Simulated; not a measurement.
# K on Pb(100): change of the work function, part 4 of 5

Wanted: Δφ(θ) for K/Pb(100), starting from the bridge site.

Plane-wave DFT, PBE, built-in PAW.

So far, work function, upper face (eV): step 2 (the clean slab) 3.74; step 3 (the covered slab, coverage 0.25 ML) 1.47; step 4 (the covered slab, coverage 0.5 ML) 2.40; step 6 (the slab at 0.25 ML, atoms frozen) 1.48; step 7 (the substrate of the 0.25 ML cell alone) 3.83.

## 8. The adsorbate layer of the 0.25 ML cell alone

System of this step: K/Pb(100), adsorbate layer alone, atoms held. The cell holds 1 atom: 1 K. Cell: a = 7.000 Å, b = 7.000 Å, c = 28.766 Å, α = 90.0°, β = 90.0°, γ = 90.0°. Vacuum lies along c.

The third part; a free layer of atoms may carry a moment, so spin is on.

input.yaml reads:

```yaml
crystal:
  lattice:
    - [7.0003571338, 0.0, 0.0]
    - [0.0, 7.0003571338, 0.0]
    - [0.0, 0.0, 28.7658128275]
  atoms:
    - { symbol: K, position: [0.25, 0.0, 0.6737787551], spin: 1.0 }
magnetization:
  spin_polarized: true
kpoints:
  mp_grid: { grid: [5, 5, 1] }
hamiltonian:
  xc: pbe
scf:
  occupations: { method: fermi_dirac, width: 0.1 }
  convergence: { dr2_threshold: 1.0e-08 }
efield:
  axis: 3
  dipole_correction: true
  ramp_position: 0.97
  ramp_width: 0.06
output:
  write_potential: true
  write_density: true
  volumetric_format: npy
```

Run with:

```sh
dft run input.yaml --threads 4 --pin off --max-ram 12288MiB --backend cpu --events-out ev --progress --plain --runs-dir out
```

Numbers of over 12 decimals in the logs are rounded to 6 here.

The log of the run:

```text
[...]
Crystal: 1 atoms, lattice volume = 1409.669 Å³
Basis set: ecut = 420 eV, 27541 PW (Γ)
Bands: 9, of which v1, the nominal top of the filled ones, is band 5 counted from 1 (4 counted from 0)
Symmetry: 8 space group operations
k-points: 6 of 25
[...]
Starting moments: Σ|m| = 1 μB on 1 of 1 site
[...]
SCF iter   8: F=—  HF=-1537.044439 eV  |F-HF|=—  |Δ(HF+E_count)|=   1.76e-3  Δρ=5.30e-4 (↑5.29e-4 ↓5.30e-4)  dr2=4.56e-8  dr2_m=3.63e-3  M=0.066 μB ∫|m|=0.066 μB  β_m=0.49  ethr=2.02e-8  p=0.000 e·Å  D=5.40e-6 V/Å  ΔV_dip=-0.00 eV  dr2_dipole=8.51e-11  V_vac-E_F(+/−)=2.41/2.41 eV  ⟨swp⟩=2.9  Hψ=183  notcnv=0
[...]
spin-set hold released at iteration 8 (site moments contracting): the magnetisation degrees of freedom join the quasi-Newton model from the next iteration; the mixer history was flushed
SCF iter   9: F=—  HF=-1537.045796 eV  |F-HF|=—  |Δ(HF+E_count)|=   1.36e-3  Δρ=2.83e-4 (↑2.83e-4 ↓2.83e-4)  dr2=3.01e-8  dr2_m=1.03e-3  M=0.054 μB ∫|m|=0.054 μB  β_m=0.92  ethr=1.11e-10  p=0.000 e·Å  D=4.00e-6 V/Å  ΔV_dip=-0.00 eV  dr2_dipole=3.03e-12  V_vac-E_F(+/−)=2.41/2.41 eV  ⟨swp⟩=13.2  Hψ=833  notcnv=0  κ⁻¹=1.0e0(r=1)
density mixer auto → broyden: no gap read (density of states about μ 0.82 of a free-electron gas's, 38 screened modes)
SCF iter  10: F=—  HF=-1537.046483 eV  |F-HF|=—  |Δ(HF+E_count)|=   6.86e-4  Δρ=1.42e-5 (↑1.42e-5 ↓1.37e-5)  dr2=6.19e-8  dr2_m=2.50e-6  M=0.028 μB ∫|m|=0.028 μB  β_m=0.88  ethr=3.34e-10  p=0.000 e·Å  D=3.44e-6 V/Å  ΔV_dip=-0.00 eV  dr2_dipole=3.25e-12  V_vac-E_F(+/−)=2.41/2.41 eV  ⟨swp⟩=4.7  Hψ=263  notcnv=0  κ⁻¹=4.3e-4(r=2)
[...]
SCF iter  15: F=-1537.046571 eV  HF=-1537.046571 eV  |F-HF|=2.24e-9  |Δ(HF+E_count)|=  5.38e-10  Δρ=2.53e-8 (↑2.15e-8 ↓2.53e-8)  dr2=1.38e-11  dr2_m=4.35e-12  M=-0.000 μB ∫|m|=0.000 μB  ethr=1.83e-12  p=0.000 e·Å  D=3.92e-6 V/Å  ΔV_dip=-0.00 eV  dr2_dipole=3.28e-16  V_vac-E_F(+/−)=2.41/2.41 eV  ⟨swp⟩=3.5  Hψ=340  notcnv=0
SCF 1 converged in 15 iterations: F = -1537.046571 eV  dr2 = 1.38e-11
[...]
WARN: the starting moments were not kept: the SCF closed with an absolute magnetisation of 1.0e-5 μB, where they sum to 1 μB in size (1 site). That is at most 0.1 of that sum. Measured as dr2_m measures the in/out step, that magnetisation stands 2.3e-12 eV from none, at or under the dr2_threshold of 1.0e-8 eV: it is no larger than a step whose dr2_m would equal this threshold. The system may hold no moment; this SCF  [...]
[...]
this state was not tested for a lower state beside it, because the mixer in use, unlike msr1, does not test its closes by its own steps (another_mixer; see scf.mixing.algorithm and scf.lower_state_search)
SCF converged after 15 iterations
Magnetization: -0.0000 μB (4.5000 up, 4.5000 down)
Absolute magnetization: 0.0000 μB (∫|ρ↑−ρ↓|, with the PAW one-centre terms)
[...]
Per-site moments (μB) at R_I (Å): [(1.9132741269847672e-7, 2.887647)]
Free energy (F): -1537.046571 eV
[...]
Internal energy: -1536.966027 eV  (E = F + TS)
E sigma→0 (E₀):  -1537.006299 eV
Entropy (-TS):   -0.080544 eV (-80.544 meV/atom)
Fermi energy:    -2.139440 eV
Dipole field:    D = 0.000004 V/Å  (p = 0.000031 e·Å, saw-weighted, corrected)
Work function:   Φ+ = 2.4092 eV   Φ− = 2.4093 eV
[...]
--- Band table (eV; the first three rows and the last of 12) ---
[...]
```

Elapsed: 11 s, on 4 threads of Arm Neoverse V1, shared host; peak memory 1.2 GiB; 40 s of CPU time.

This step gave:

- energy at zero smearing: -1537.0063 eV
- work function, upper face: 2.409 eV
- dipole along the normal: 3.06e-5 e·Å

At this spacing and smearing the free layer keeps no moment.

## 9. Where the charge went at 0.25 ML

This step: plane-wave DFT, PBE, built-in PAW; density difference on adsorption.

The densities of the parts are taken from that of the whole and averaged over planes; the first moment of what is left gives the step in the potential.

Numbers from this step:

- largest charge moved: 0.005079 e/Å²
- potential step from the moved charge: -2.267 eV

The electron density difference oscillates, so the rows of the table below give means over windows of 1 Å about each position, cut where the curve ends. Its maxima inside the range that stand out by 2 % of the span (Å: e/Å³): 8.9: 4.2e-4, 11.5: 4.1e-4, 15.5: 4.4e-4, 17.8: 0.00537. Its minima: 7.5: -1.9e-4, 9.9: -3.0e-4, 14.4: -7.4e-4, 16.1: -3.2e-4, 20.7: -0.00205.

Planar mean, whole system less its parts. The electron density difference by z; means over each step:

z (Å), electron density difference (e/Å³) and a bar from the least value:
```
        3    0.00000 #########
        4    0.00000 #########
        5   -0.00001 #########
        6   -0.00004 #########
        7   -0.00014 ########
        8    0.00000 #########
        9    0.00025 ##########
       10   -0.00018 ########
       11    0.00018 ##########
       12    0.00032 ##########
       13   -0.00012 ########
       14   -0.00054 ######
       15   -0.00033 #######
       16    0.00000 #########
       17    0.00110 ##############
       18    0.00429 ##############################
       19   -0.00046 #######
       20   -0.00157 #
       21   -0.00180 
       22   -0.00078 #####
       23   -0.00018 ########
       24   -0.00002 #########
       25    0.00000 #########
       26    0.00000 #########
       27    0.00000 #########
       28    0.00000 #########
```

Planar mean, whole system less its parts. Electrons moved below z against z:

| z (Å) | electrons moved below z (e/Å²) |
| --- | --- |
| 4 | -3.8e-7 |
| 5 | -3.3e-6 |
| 6 | -2.1e-5 |
| 7 | -1.1e-4 |
| 8 | -2.5e-4 |
| 9 | 1.9e-5 |
| 10 | -7.6e-5 |
| 11 | -5.4e-5 |
| 12 | 2.5e-4 |
| 13 | 4.5e-4 |
| 14 | 3.2e-5 |
| 15 | -5.9e-4 |
| 16 | -5.1e-4 |
| 17 | -4.7e-4 |
| 18 | 0.00336 |
| 19 | 0.00489 |
| 20 | 0.00352 |
| 21 | 0.00164 |
| 22 | 4.1e-4 |
| 23 | 5.9e-5 |
| 24 | -3.5e-6 |
| 25 | -6.3e-6 |
| 26 | -2.8e-6 |
| 27 | -8.5e-7 |
| 28 | -1.6e-7 |

[end of part 4 of 5]

[Logs are printed without paths, hosts, clocks, repeated set-up lines and the standing remarks that a program may print on its own settings, such as how far it seeks lower states.]

[Hosts, paths, dates, database ids (printed as entryN), source tags and the programs' standing remarks are cut or masked in the printed files.]

[Maps of the electrostatic potential energy from the program leave out the sawtooth potential of an applied field or a dipole correction, so their vacuum need not be flat; planar profiles and work functions include it.]
